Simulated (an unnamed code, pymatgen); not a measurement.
**What does CdCu₂Si₂ look like in a diffractometer?**

```cif
data_sample
_cell_length_a 3.87038
_cell_length_b 3.87038
_cell_length_c 10.17455
_cell_angle_alpha 90.0000
_cell_angle_beta 90.0000
_cell_angle_gamma 90.0000
_space_group_name_H-M_alt 'I4/mmm'
_space_group_IT_number 139
loop_
_space_group_symop_operation_xyz
  'x,y,z'
  '-x,-y,-z'
  '-y,x,z'
  'y,-x,-z'
  '-x,-y,z'
  'x,y,-z'
  'y,-x,z'
  '-y,x,-z'
  'x,-y,-z'
  '-x,y,z'
  '-y,-x,-z'
  'y,x,z'
  '-x,y,-z'
  'x,-y,z'
  'y,x,-z'
  '-y,-x,z'
  'x+1/2,y+1/2,z+1/2'
  '-x+1/2,-y+1/2,-z+1/2'
  '-y+1/2,x+1/2,z+1/2'
  'y+1/2,-x+1/2,-z+1/2'
  '-x+1/2,-y+1/2,z+1/2'
  'x+1/2,y+1/2,-z+1/2'
  'y+1/2,-x+1/2,z+1/2'
  '-y+1/2,x+1/2,-z+1/2'
  'x+1/2,-y+1/2,-z+1/2'
  '-x+1/2,y+1/2,z+1/2'
  '-y+1/2,-x+1/2,-z+1/2'
  'y+1/2,x+1/2,z+1/2'
  '-x+1/2,y+1/2,-z+1/2'
  'x+1/2,-y+1/2,z+1/2'
  'y+1/2,x+1/2,-z+1/2'
  '-y+1/2,-x+1/2,z+1/2'
loop_
_atom_site_label
_atom_site_type_symbol
_atom_site_fract_x
_atom_site_fract_y
_atom_site_fract_z
_atom_site_occupancy
  Cd1 Cd 0.000000 0.000000 0.000000 1
  Cu1 Cu 0.500000 0.000000 0.250000 1
  Si1 Si 0.500000 0.500000 0.11397 1
```

The structure is made up (other elements in a known structure type) and was relaxed with DFT (PBEsol) in that symmetry; it need not be stable.

Give the powder pattern for Co Kα1 X-rays, λ = 1.78896 Å, 2θ from 0° to 80° (lines of intensity 1 or more; isotropic B of 0.81 Å² (Cd), 0.94 Å² (Cu) and 0.82 Å² (Si)).

```tsv
2θ (°)	d (Å)	I	hkl
28.632	3.6175	22.9	101
38.154	2.7368	1.3	110
41.057	2.5508	37.4	103
41.177	2.5436	17.1	004
43.571	2.4101	100.0	112
55.061	1.9352	33.6	200
57.382	1.8632	3.6	114
59.553	1.8011	15.1	105
63.229	1.7064	4.7	211
70.927	1.5417	13.2	213
71.011	1.5401	11.7	204
76.710	1.4415	12.3	116
```

The strongest lines are 112 at 43.57°, 103 at 41.06° and 200 at 55.06°. These are simulated lines (pymatgen; kinematic powder X-ray diffraction, neutral independent atoms without anomalous dispersion, Lorentz-polarisation factor of an unpolarised beam without monochromator).

Intensity goes as |F|² × multiplicity × Lorentz-polarisation factor, with F = Σ f exp(−B s²) × Σ exp 2πi(hx + ky + lz) over the elements, s = sin θ/λ (f in electrons):

| hkl | s (Å⁻¹) | Cd: f·T × phase sum | Cu: f·T × phase sum | Si: f·T × phase sum | abs F | m | LP | I |
| --- | --- | --- | --- | --- | --- | --- | --- | --- |
| 112 | 0.207 | 37.19 × (2.00) | 22.35 × (4.00) | 9.21 × (0.55) | 168.9 | 8 | 11.9 | 100.0 |
| 116 | 0.347 | 27.97 × (2.00) | 16.27 × (4.00) | 7.00 × (-1.62) | 109.7 | 8 | 3.5 | 12.3 |
| 110 | 0.183 | 38.92 × (2.00) | 23.45 × (-4.00) | 9.76 × (4.00) | 23.1 | 4 | 16.0 | 1.3 |

For 112, |F| is 84 % of what all atoms in phase would give; for 110 it is 11 %.

Q: Which lines appear with Cu Kα1 X-rays, λ = 1.54056 Å between 0° and 80°, and how strong are they (lines of intensity 0.1 or more; no thermal factor)?

```tsv
2θ (°)	d (Å)	I	hkl
17.418	5.0873	0.6	002
24.588	3.6175	21.3	101
32.694	2.7368	1.2	110
35.153	2.5508	36.8	103
35.255	2.5436	16.9	004
37.277	2.4101	100.0	112
46.911	1.9352	35.6	200
48.840	1.8632	3.9	114
50.411	1.8087	0.1	202
50.639	1.8011	16.2	105
53.669	1.7064	5.1	211
54.032	1.6958	0.2	006
59.951	1.5417	14.7	213
60.018	1.5401	13.2	204
64.602	1.4415	14.1	116
68.515	1.3684	10.8	220
68.955	1.3607	2.1	107
71.498	1.3184	11.2	215
74.003	1.2799	0.9	301
74.308	1.2754	0.3	206
74.552	1.2718	3.9	008
78.005	1.2239	0.3	310
79.404	1.2058	3.2	303
79.464	1.2051	5.5	224
```

The strongest lines are 112 at 37.28°, 103 at 35.15° and 200 at 46.91°. These are simulated lines (pymatgen; kinematic powder X-ray diffraction, neutral independent atoms without anomalous dispersion, Lorentz-polarisation factor of an unpolarised beam without monochromator).

Intensity goes as |F|² × multiplicity × Lorentz-polarisation factor, with F = Σ f exp(−B s²) × Σ exp 2πi(hx + ky + lz) over the elements, s = sin θ/λ (f in electrons):

| hkl | s (Å⁻¹) | Cd: f·T × phase sum | Cu: f·T × phase sum | Si: f·T × phase sum | abs F | m | LP | I |
| --- | --- | --- | --- | --- | --- | --- | --- | --- |
| 112 | 0.207 | 38.51 × (2.00) | 23.28 × (4.00) | 9.54 × (0.55) | 175.4 | 8 | 16.9 | 100.0 |
| 002 | 0.098 | 44.88 × (2.00) | 27.13 × (-4.00) | 12.18 × (0.55) | 12.0 | 2 | 84.3 | 0.6 |
| 110 | 0.183 | 39.99 × (2.00) | 24.20 × (-4.00) | 10.03 × (4.00) | 23.3 | 4 | 22.5 | 1.2 |

For 112, |F| is 84 % of what all atoms in phase would give; for 002 it is 5 %.

What the underlying runs cost (CdCu2Si2), all on 4 threads of Arm Neoverse V1, shared host:

| program | run | level | atoms | k-mesh | cutoff | runs | wall time |
| --- | --- | --- | --- | --- | --- | --- | --- |
| pymatgen | X-ray powder pattern | – | – | – | – | 2 | 1.5 s each |
| unnamed code | cell relaxation | PBEsol, spin-polarised | 5 | 10×10×10 | 420 eV | 1 | 1.7 min |

[Logs are printed without paths, hosts, clocks, repeated set-up lines and the standing remarks that a program may print on its own settings, such as how far it seeks lower states.]

[A formula made up here can match a known compound.]
